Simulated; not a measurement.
```cif
data_naw8
_symmetry_space_group_name_H-M 'P 1'
_symmetry_Int_Tables_number 1
_cell_length_a 4.4689
_cell_length_b 3.1600
_cell_length_c 26.6833
_cell_angle_alpha 90.000
_cell_angle_beta 90.000
_cell_angle_gamma 90.000
_cell_volume 376.82
loop_
_atom_site_label
_atom_site_type_symbol
_atom_site_fract_x
_atom_site_fract_y
_atom_site_fract_z
_atom_site_occupancy
W1 W 0.00000 0.00000 0.31855 1
W2 W 0.50000 0.50000 0.31855 1
W3 W 0.00000 0.50000 0.40229 1
W4 W 0.50000 0.00000 0.40229 1
W5 W 0.99998 0.00000 0.48447 1
W6 W 0.49998 0.50000 0.48479 1
W7 W 0.99995 0.50000 0.56404 1
W8 W 0.49995 0.00000 0.56616 1
Na9 Na 0.99998 0.00000 0.66216 1
_calc_subject 'Simulated STM of W(110)-(rectangular two-atom cell)-Na, hollow site'
_calc_method 'plane-wave DFT, LDA, built-in PAW; Tersoff-Hamann images (and 1 further level or step)'
_calc_program 'unnamed code'
_calc_settings_of_one_run 'cutoff 420 eV, 14×20×1 k-mesh, Fermi-Dirac occupations, smearing width 0.05 eV, surface W(110)-(rectangular two-atom cell)-Na, hollow site, biases (-0.3, -1, -2, 0.3, 1, 2) V, heights (3, 4.5) Å'
_calc_cost '3 runs, 3.7 min in all on 4 threads of Intel Xeon Platinum 8175M at 2.50GHz (Skylake/Cascade Lake), shared host (the runs of this entry)'
_calc_notes 'The program’s warnings: xc potential rough in thin density. The in-plane cell was held at the value typed in, not relaxed. Spin-orbit coupling is left out, which matters for the bands of elements this heavy.'
_calc_work_function '2.45 eV'
_calc_filled_states_sample_bias_minus_0p3_v_setpoint_the_mean_density_at_3_a 'corrugation 0.25 Å, highest over Na'
_calc_filled_states_sample_bias_minus_0p3_v_setpoint_the_mean_density_at_4p5_a 'corrugation 0.077 Å, highest over Na'
_calc_filled_states_sample_bias_minus_1_v_setpoint_the_mean_density_at_3_a 'corrugation 0.25 Å, highest over Na'
_calc_filled_states_sample_bias_minus_1_v_setpoint_the_mean_density_at_4p5_a 'corrugation 0.082 Å, highest over Na'
_calc_filled_states_sample_bias_minus_2_v_setpoint_the_mean_density_at_3_a 'corrugation 0.24 Å, highest over Na'
_calc_filled_states_sample_bias_minus_2_v_setpoint_the_mean_density_at_4p5_a 'corrugation 0.083 Å, highest over Na'
_calc_empty_states_sample_bias_plus_0p3_v_setpoint_the_mean_density_at_3_a 'corrugation 0.29 Å, highest over Na'
_calc_empty_states_sample_bias_plus_0p3_v_setpoint_the_mean_density_at_4p5_a 'corrugation 0.096 Å, highest over Na'
_calc_empty_states_sample_bias_plus_1_v_setpoint_the_mean_density_at_3_a 'corrugation 0.36 Å, highest over Na'
_calc_empty_states_sample_bias_plus_1_v_setpoint_the_mean_density_at_4p5_a 'corrugation 0.12 Å, highest over Na'
```

[Logs are printed without paths, hosts, clocks, repeated set-up lines and the standing remarks that a program may print on its own settings, such as how far it seeks lower states.]

[Hosts, paths, dates, database ids (printed as entryN), source tags and the programs' standing remarks are cut or masked in the printed files.]
